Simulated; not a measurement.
# Calculated records

**Structural relaxation of random alloy of the bcc W-Ti line, x = 0.375 (64 atoms)**

The cell holds 64 atoms: 24 Ti and 40 W. Cell: a = 12.742 Å, b = 12.739 Å, c = 6.386 Å, α = 90.0°, β = 90.0°, γ = 90.0°. It derives from W (bcc W-Ti) and Ti, repeated 4×4×2. bcc W-Ti: 64 atoms, 24 of 64 W sites given to Ti at random, cell and internal coordinates interpolated linearly between the end members (Vegard's rule), displaced by a Gaussian of 0.02 Å. Lattice constants are starting values near those of PBE; then relaxed.

- method: Kohn-Sham DFT, PBE, PAW (set soft_2), plane waves (and 1 further level or step)
- program: unnamed code
- settings of one run: cutoff 420 eV, 2×2×3 k-mesh, Fermi-Dirac occupations, smearing width 0.1 eV, threads 4, repeats 1×1×1, PAW set soft 2
- cost: 4 runs, 46 min in all on 4 threads of Arm Neoverse V1, shared host (the runs of this entry)
- notes: 217 levels are partly filled, by over 2 % (on the run’s k-points), as in a metal. The host structure and its lattice constant were typed by rule, without a check against the phase diagram. No spin–orbit coupling is included, so levels derived from the heavy atoms are approximate.
- energy change in the relaxation: -20.35 meV/atom
- r.m.s. displacement: 0.051 Å
- largest displacement: 0.094 Å
- free energy per atom: -7427.9328 eV/atom
- density: 13.62 g/cm³
- pressure: 0.0156 GPa
- r.m.s. force component: 0.00613 eV/Å
- wall time of the 4 DFT runs: 46 min

Relaxation lowers the energy by 20.4 meV/atom and moves atoms by 0.051 Å r.m.s.; the r.m.s. force component goes from 0.36 to 0.0061 eV/Å. Displacements are taken in the final cell, so they leave out its strain. The cell shrank by 2.0 % in volume.

[Hosts, paths, dates, database ids (printed as entryN), source tags and the programs' standing remarks are cut or masked in the printed files.]
